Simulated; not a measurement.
# P chain started as a zigzag: period, moment and channels by functional

Wanted: the relaxed geometry and the open channels of the P chain started as a zigzag, by several methods.

Program: an electronic-structure code. Level of theory: DFT PBE, plane waves, PAW; relaxation of a chain's period, in the first sound run; inputs show where later runs differ. Results are calculated unless marked as measured.

Report form: the programs' logs are mostly left out.

In doubt: warnings of the run leave room for a lower electronic state (steps 2, 4), so energies may not be the lowest and differences between runs may mislead.

### Step 1. Set-up

The cell holds 2 atoms: 2 P. Cell: a = 9.000 Å, b = 7.500 Å, c = 3.590 Å, α = 90.0°, β = 90.0°, γ = 90.0°. Vacuum lies along a and b. The structure's axis is c.

### Step 2. The relaxed wire, level PBE, cutoff 420 eV

Band widths follow the bond lengths, so the chain is relaxed first. The atoms and the third cell vector are free; the box across stays fixed as vacuum. Moments are seeded so that a magnetic state can form if it lies lower. A Fermi-Dirac smearing is set since the result may be a metal. The pressure printed is a third of the stress's trace over the whole box, vacuum included; only the stress along the axis is relaxed.

input.yaml reads:

```yaml
crystal:
  lattice:
    - [9.0, 0.0, 0.0]
    - [0.0, 7.5, 0.0]
    - [0.0, 0.0, 3.5900649126]
  atoms:
    - { symbol: P, position: [0.446975795, 0.5, 0.0], spin: 0.3 }
    - { symbol: P, position: [0.553024205, 0.5, 0.5], spin: 0.3 }
magnetization:
  spin_polarized: true
kpoints:
  mp_grid: { grid: [1, 1, 23] }
scf:
  occupations: { method: fermi_dirac, width: 0.05 }
hamiltonian:
  xc: pbe
relax:
  cell: { fix: [a, b, alpha, beta, gamma] }
  max_steps: 60
```

On the command line:

```sh
> dft run input.yaml --threads 4 --pin off --max-ram 8192MiB --backend cpu --events-out ev --progress --plain --runs-dir out
```

Elapsed: 9.1 s, on 4 threads of Arm Neoverse V2, shared host; peak memory 0.46 GiB.

Relaxation path:

```csv
step,energy less that of the first step (eV),largest force component (eV/Å),pressure (GPa),volume (Å³)
1,0.0000,2.4473,1.06,242.33
2,-0.8275,1.0409,-0.58,232.27
3,-0.8890,2.4217,-1.72,220.24
4,-1.0347,0.3519,-0.95,223.82
5,-1.1217,0.4284,-0.36,214.24
6,-1.1292,0.0915,0.06,212.17
7,-1.1294,0.0020,0.00,212.29
8*,-1.1292,0.0019,0.00,212.29
```

Relaxation steps marked * repeat the geometry before them on a plane-wave basis chosen anew for their cell, so energy and pressure can jump there.

The run keeps the 8 symmetry operations that it works with, so distortions that break them were not tested.

| cell as run | before | after | change |
| --- | --- | --- | --- |
| c (Å) | 3.590 | 3.145 | -12.4 % |

The atoms that moved most (Å, along periodic axes as changes of fractional coordinates times the final cell, across vacuum about the mean position):

| atom | dx | dy | dz | length |
| --- | --- | --- | --- | --- |
| P1 | -0.237 | 0.000 | 0.000 | 0.237 |
| P2 | 0.237 | 0.000 | 0.000 | 0.237 |

Final coordinates:

```xyz
2
Lattice="9.0000 0.0000 0.0000 0.0000 7.5000 0.0000 0.0000 0.0000 3.1451" Properties=species:S:1:pos:R:3
P     3.7853    3.7500    0.0000
P     5.2147    3.7500    1.5725
```

Numbers from this step:

```
energy at zero smearing    : -1510.5283 eV
cell length along the wire : 3.145 Å
```

The cell's length comes to 3.145 Å with no moment. That is -12 % against the start, more than a small adjustment.

The cell shrank by 12.4 % in its periodic edges. From the first step to the last the energy fell by 1.129 eV, across changes of basis, and the largest move was 0.24 Å (P1 and 1 other atom alike).

### Step 3. The wire at its relaxed period, level PBE, cutoff 420 eV

This step: DFT PBE, plane waves, PAW; channels and complex bands of a perfect chain.

At the relaxed period the Bloch states of the perfect chain are found at each energy: those that move forward count the open channels, and those that decay describe how a disturbance dies away inside the wire itself. An energy step of 0.035 eV is under the 0.039 eV that the program asks for its thermal average at 300 K.

input.yaml reads:

```yaml
crystal:
  lattice:
    - [9.0, 0.0, 0.0]
    - [0.0, 7.5, 0.0]
    - [0.0, 0.0, 3.145052742]
  atoms:
    - { symbol: P, position: [0.420590678, 0.5, 0.0] }
    - { symbol: P, position: [0.579409322, 0.5, 0.5] }
kpoints:
  mp_grid: { grid: [1, 1, 26] }
  band_path: { path: ["Γ", Z], npoints: 60 }
scf:
  occupations: { method: fermi_dirac, width: 0.05 }
hamiltonian:
  xc: pbe
output:
  transmission:
    e_range: [-2, 2]
    de: 0.035
    kmesh: [1, 1]
    reduced_basis: true
    leads: [[0, 0]]
  dos: { projected: true, e_range: [-6, 4] }
  write_potential: true
  write_density: true
  volumetric_format: npy
  elf: true
```

It took 13 s on 4 threads; peak memory 0.52 GiB; 44 s of CPU time.

Numbers from this step:

| Item | Value |
| --- | --- |
| energy at zero smearing | -1510.5228 eV |
| channels at the energy nearest the Fermi level, one spin | 1 |
| conductance of the lead as this run defines it | 1.000 G₀ |
| band gap | 0 eV |

The open channels of the lead, one spin by energy, zero at the Fermi level:

| energy (eV) | open channels of the lead, one spin |
| --- | --- |
| -2.00 | 3 |
| -1.90 | 3 |
| -1.79 | 3 |
| -1.69 | 3 |
| -1.58 | 3 |
| -1.48 | 3 |
| -1.37 | 3 |
| -1.23 | 2 |
| -1.12 | 2 |
| -1.02 | 2 |
| -0.92 | 2 |
| -0.81 | 2 |
| -0.70 | 2 |
| -0.60 | 3 |
| -0.49 | 1 |
| -0.39 | 1 |
| -0.28 | 1 |
| -0.18 | 1 |
| -0.07 | 1 |
| -0.01 | 1 |
| 0.07 | 1 |
| 0.17 | 1 |
| 0.28 | 1 |
| 0.38 | 1 |
| 0.48 | 1 |
| 0.59 | 1 |
| 0.69 | 1 |
| 0.80 | 1 |
| 0.91 | 1 |
| 1.01 | 1 |
| 1.11 | 1 |
| 1.22 | 1 |
| 1.36 | 1 |
| 1.47 | 1 |
| 1.57 | 1 |
| 1.68 | 1 |
| 1.78 | 1 |
| 1.89 | 1 |
| 1.99 | 1 |

The slowest values at each energy, most degenerate partners merged, listed up to 1.5 1/Å. The Im kz of the slowest decaying states by energy, zero at the Fermi level:

```
energy (eV)  decay 1 (Å⁻¹)  decay 2 (Å⁻¹)  decay 3 (Å⁻¹)  decay 4 (Å⁻¹)
     -2.000          0.761           1.21           1.31           1.43
     -1.790          0.712           1.18           1.28           1.41
     -1.615          0.666           1.16           1.27           1.40
     -1.405          0.605           1.13           1.24           1.38
     -1.195         0.0526          0.532           1.11           1.22
     -0.985         0.0963          0.437           1.08           1.20
     -0.810          0.119          0.316           1.05           1.18
     -0.600          0.139           1.02           1.15           1.30
     -0.390          0.154          0.228          0.990           1.13
     -0.215          0.164          0.279          0.963           1.11
     -0.005          0.174          0.314          0.928           1.08
      0.205          0.181          0.335          0.892           1.06
      0.415          0.186          0.348          0.853           1.03
      0.590          0.190          0.354          0.819           1.01
      0.800          0.192          0.358          0.774          0.979
      1.010          0.193          0.357          0.726          0.950
      1.185          0.193          0.355          0.682          0.925
      1.395          0.191          0.349          0.621          0.894
      1.605          0.188          0.340          0.547          0.862
      1.815          0.184          0.328          0.449          0.829
```

Electronic bands along the path, in eV, zero at the Fermi level:

```
  point  band 2  band 3  band 4  band 5  band 6  band 7  band 8  band 9
      Γ   -6.07   -2.98   -1.28   -0.67    2.10    3.63    4.35    5.55
halfway   -6.40   -3.92   -2.18   -0.66    2.02    3.74    5.31    6.69
      Z   -9.73   -2.51   -2.51    0.00    0.00    4.39    4.39    7.54
```

ELF in the ca plane at fractional y = 0.500, with atoms of P within 0.2 Å of it. It is the smooth field of the valence electrons, not physical close to the nuclei.

Ten even steps from '_' (0.00) to '@' (0.98), each cell a mean:
```
________________________________
________________________________
__________....::::::....________
________..--==++++++==--..______
______..==**##%%%%%%##**==..____
____..--**%%@@@@@@@@@@%%**--..__
____::++%%@@@@@@@@@@@@@@%%++::__
__..--##%%@@@@@@@@@@@@@@%%##--..
__..==##%%%%%%##**##%%%%%%##==..
::::++**##**..______..**##**++::
==++**##%%##--______--##%%##**++
++**##%%@@%%##++--++##%%@@%%##**
..::**%%%%%%##++++++##%%%%%%**::
____..**####++------++####**..__
::--==####**==::..::==**####==--
@@@@@@@@%%##--..__..--##%%@@@@@@
@@@@@@@@%%**::______::**%%@@@@@@
@@@@@@@@##==..______..==##@@@@@@
%%%%%%##++::__________::++##%%%%
******==::..__________..::==****
----::..__________________..::--
..______________________________
________________________________
________________________________
```
Columns run along c (3.1 Å), rows up along a (9.0 Å). Atoms in or near the plane, at fractional coordinates: P at (0.00, 0.42), P at (0.50, 0.58).

Valence density in the ca plane at fractional y = 0.500, with atoms of P within 0.2 Å of it. It is the smooth field of the valence electrons, not physical close to the nuclei.

Ten even steps from '_' (0.00 e/Å³) to '@' (0.89 e/Å³), each cell a mean:
```
________________________________
________________________________
________________________________
________________________________
________________________________
________________________________
________....::::::::::....______
____....::--++******++--::....__
......--++**##########**++--....
::::--==**##==::..::==##**==--::
====++**%%@@**--::--**@@%%**++==
**##%%@@@@@@@@##**##@@@@@@@@%%##
==++%%@@@@%%**++++++**%%@@@@%%++
__..++%%##++==--::--==++##%%++..
--==**##**--::......::--**##**==
%%%%##++--::..______..::--++##%%
==----::....__________....::----
......______________________....
________________________________
________________________________
________________________________
________________________________
________________________________
________________________________
```
Columns run along c (3.1 Å), rows up along a (9.0 Å). Atoms in or near the plane, at fractional coordinates: P at (0.00, 0.42), P at (0.50, 0.58).

Electrostatic potential energy in the ca plane at fractional y = 0.500, with atoms of P within 0.2 Å of it. With pseudopotentials it is smooth inside the atoms' cores, unlike the true potential.

Values in eV, 24 rows by 16 columns, each cell a mean:
```
  2   2   2   2   2   2   2   2   2   2   2   2   2   2   2   2
  2   2   2   2   2   2   2   2   2   2   2   2   2   2   2   2
  2   2   2   2   2   2   2   2   2   2   2   2   2   2   2   2
  2   2   2   2   2   2   2   2   2   2   2   2   2   2   2   2
  2   2   2   2   2   2   2   2   2   2   2   2   2   2   2   2
  2   2   2   2   2   2   2   2   2   2   2   2   2   2   2   2
  2   1   1   1   0   0  -1  -1  -2  -1  -1   0   0   1   1   1
  1   1   0  -1  -3  -6 -10 -14 -16 -14 -10  -6  -3  -1   0   1
  0  -1  -2  -6 -12 -26 -42 -54 -57 -54 -42 -26 -12  -6  -2  -1
 -2  -2  -4  -9 -22 -46 -66 -68 -68 -68 -66 -46 -22  -9  -4  -2
 -6  -6  -7 -10 -20 -40 -60 -67 -68 -67 -60 -40 -20 -10  -7  -6
-26 -23 -18 -13 -13 -19 -31 -40 -44 -40 -31 -19 -13 -13 -18 -23
-62 -59 -48 -31 -16 -10 -10 -11 -11 -11 -10 -10 -16 -31 -48 -59
-68 -68 -66 -47 -23 -10  -5  -3  -3  -3  -5 -10 -23 -47 -66 -68
-67 -65 -57 -37 -18  -8  -3  -1  -1  -1  -3  -8 -18 -37 -57 -65
-34 -31 -23 -13  -7  -3  -1   0   0   0  -1  -3  -7 -13 -23 -31
 -5  -5  -3  -2  -1   0   1   1   1   1   1   0  -1  -2  -3  -5
  1   1   1   1   1   2   2   2   2   2   2   2   1   1   1   1
  2   2   2   2   2   2   2   2   2   2   2   2   2   2   2   2
  2   2   2   2   2   2   2   2   2   2   2   2   2   2   2   2
  2   2   2   2   2   2   2   2   2   2   2   2   2   2   2   2
  2   2   2   2   2   2   2   2   2   2   2   2   2   2   2   2
  2   2   2   2   2   2   2   2   2   2   2   2   2   2   2   2
  2   2   2   2   2   2   2   2   2   2   2   2   2   2   2   2
```
Columns run along c (3.1 Å; values clipped at the 3rd and 97th percentile), rows up along a (9.0 Å). Atoms in or near the plane, at fractional coordinates: P at (0.00, 0.42), P at (0.50, 0.58).

By hand: the program gives 1.1479 × 10^14 S/m² over the cell's cross-section of 67.50 Å² = 6.750 × 10^-19 m², so one cell conducts 7.748 × 10^-5 S. Divided by G0 = 2e²/h = 7.748 × 10^-5 S this is 1.00 G0, a resistance of 12.9 kΩ.

At the computed energy nearest the Fermi level there are 1 channel a spin, and the thermal average gives 1.00 G₀.

### Step 4. Relaxation of atoms and period

This step: DFT PBEsol, plane waves, PAW; relaxation of a chain's period.

The relaxation is repeated under another functional. PBEsol weakens PBE's gradient terms and usually lands between LDA and PBE.

input.yaml reads:

```yaml
crystal:
  lattice:
    - [9.0, 0.0, 0.0]
    - [0.0, 7.5, 0.0]
    - [0.0, 0.0, 3.5900649126]
  atoms:
    - { symbol: P, position: [0.446975795, 0.5, 0.0], spin: 0.3 }
    - { symbol: P, position: [0.553024205, 0.5, 0.5], spin: 0.3 }
magnetization:
  spin_polarized: true
kpoints:
  mp_grid: { grid: [1, 1, 23] }
scf:
  occupations: { method: fermi_dirac, width: 0.05 }
hamiltonian:
  xc: pbesol
relax:
  cell: { fix: [a, b, alpha, beta, gamma] }
  max_steps: 60
```

The job ended after 8.7 s (4 threads; peak memory 0.46 GiB; 32 s of CPU time).

The steps of the relaxation:

```csv
step,energy less that of the first step (eV),largest force component (eV/Å),pressure (GPa),volume (Å³)
1,0.0000,2.2450,0.88,242.33
2,-0.7808,1.0850,-0.63,231.73
3,-0.8469,2.5411,-1.90,219.86
4,-0.9921,0.3853,-1.12,224.01
5,-1.1213,0.1797,-0.27,212.55
6,-1.1259,0.0301,0.02,210.32
7,-1.1259,0.0006,0.00,210.37
8*,-1.1254,0.0007,0.00,210.37
```

Relaxation steps marked * repeat the geometry before them on a plane-wave basis chosen anew for their cell, so energy and pressure can jump there.

The run keeps the 8 symmetry operations that it works with, so distortions that break them were not tested.

```csv
cell as run,before,after,change
c (Å),3.590,3.117,-13.2 %
```

The atoms that moved most (Å, along periodic axes as changes of fractional coordinates times the final cell, across vacuum about the mean position):

```
atom      dx     dy     dz  length
  P1  -0.237  0.000  0.000   0.237
  P2   0.237  0.000  0.000   0.237
```

The relaxed structure:

```xyz
2
Lattice="9.0000 0.0000 0.0000 0.0000 7.5000 0.0000 0.0000 0.0000 3.1166" Properties=species:S:1:pos:R:3
P     3.7860    3.7500    0.0000
P     5.2140    3.7500    1.5583
```

The cell's length comes to 3.117 Å, -0.9 % against the first run, with no moment. That is -13 % against the start, more than a small adjustment.

The cell shrank by 13.2 % in its periodic edges. From the first step to the last the energy fell by 1.125 eV, across changes of basis, and the largest move was 0.24 Å (P1 and 1 other atom alike).

### Step 5. Bands of the perfect wire, level PBEsol, cutoff 420 eV

This step: DFT PBEsol, plane waves, PAW; channels and complex bands of a perfect chain.

The channels are counted again under PBEsol, at the period that it gave.

input.yaml reads:

```yaml
crystal:
  lattice:
    - [9.0, 0.0, 0.0]
    - [0.0, 7.5, 0.0]
    - [0.0, 0.0, 3.1165767014]
  atoms:
    - { symbol: P, position: [0.420670748, 0.5, 0.0] }
    - { symbol: P, position: [0.579329252, 0.5, 0.5] }
kpoints:
  mp_grid: { grid: [1, 1, 26] }
  band_path: { path: ["Γ", Z], npoints: 60 }
scf:
  occupations: { method: fermi_dirac, width: 0.05 }
hamiltonian:
  xc: pbesol
output:
  transmission:
    e_range: [-2, 2]
    de: 0.035
    kmesh: [1, 1]
    reduced_basis: true
    leads: [[0, 0]]
  dos: { projected: true, e_range: [-6, 4] }
```

Wall time 12 s (4 threads); peak memory 0.52 GiB; 43 s of CPU time.

At the computed energy nearest the Fermi level there are 1 channel a spin, and the thermal average gives 1.00 G₀.

### Step 6. The relaxed wire

This step: DFT LDA, plane waves, PAW; relaxation of a chain's period.

The relaxation is repeated under another functional. LDA has no gradient terms and tends to overbind, so it marks the short end of the likely bond lengths.

input.yaml reads:

```yaml
crystal:
  lattice:
    - [9.0, 0.0, 0.0]
    - [0.0, 7.5, 0.0]
    - [0.0, 0.0, 3.5900649126]
  atoms:
    - { symbol: P, position: [0.446975795, 0.5, 0.0], spin: 0.3 }
    - { symbol: P, position: [0.553024205, 0.5, 0.5], spin: 0.3 }
magnetization:
  spin_polarized: true
kpoints:
  mp_grid: { grid: [1, 1, 23] }
scf:
  occupations: { method: fermi_dirac, width: 0.05 }
hamiltonian:
  xc: lda
relax:
  cell: { fix: [a, b, alpha, beta, gamma] }
  max_steps: 60
```

Elapsed: 7.7 s, on 4 threads; peak memory 0.43 GiB; 27 s of CPU time.

Relaxation path:

```
step  energy less that of the first step (eV)  largest force component (eV/Å)  pressure (GPa)  volume (Å³)
   1                                   0.0000                          2.0779            0.69       242.33
   2                                  -0.7674                          1.0702           -0.70       230.72
   3                                  -0.8551                          2.4641           -1.93       219.17
   4                                  -0.9725                          0.4660           -1.24       223.53
   5                                  -1.1057                          0.2368           -0.55       214.40
   6                                  -1.1300                          0.0428            0.08       208.39
   7                                  -1.1302                          0.0037            0.00       209.05
  8*                                  -1.1295                          0.0037           -0.01       209.05
```

Relaxation steps marked * repeat the geometry before them on a plane-wave basis chosen anew for their cell, so energy and pressure can jump there.

The run keeps the 8 symmetry operations that it works with, so distortions that break them were not tested.

```
cell as run  before  after   change
      c (Å)   3.590  3.097  -13.7 %
```

The atoms that moved most (Å, along periodic axes as changes of fractional coordinates times the final cell, across vacuum about the mean position):

```
atom      dx     dy     dz  length
  P1  -0.233  0.000  0.000   0.233
  P2   0.233  0.000  0.000   0.233
```

Final coordinates:

```
P
1.0
     9.00000    0.00000    0.00000
     0.00000    7.50000    0.00000
     0.00000    0.00000    3.09710
P
2
Direct
  0.42105 0.50000 0.00000
  0.57895 0.50000 0.50000
```

The cell's length comes to 3.097 Å, -1.5 % against the first run, with no moment. That is -14 % against the start, more than a small adjustment.

The cell shrank by 13.7 % in its periodic edges. First to last step the energy falls by 1.129 eV, across changes of basis; the largest move, 0.23 Å, is that of P1 and 1 other atom alike.

(Part 1 of 2 ends here.)

[Logs are printed without paths, hosts, clocks, repeated set-up lines and the standing remarks that a program may print on its own settings, such as how far it seeks lower states.]

[Hosts, paths, dates, database ids (printed as entryN), source tags and the programs' standing remarks are cut or masked in the printed files.]
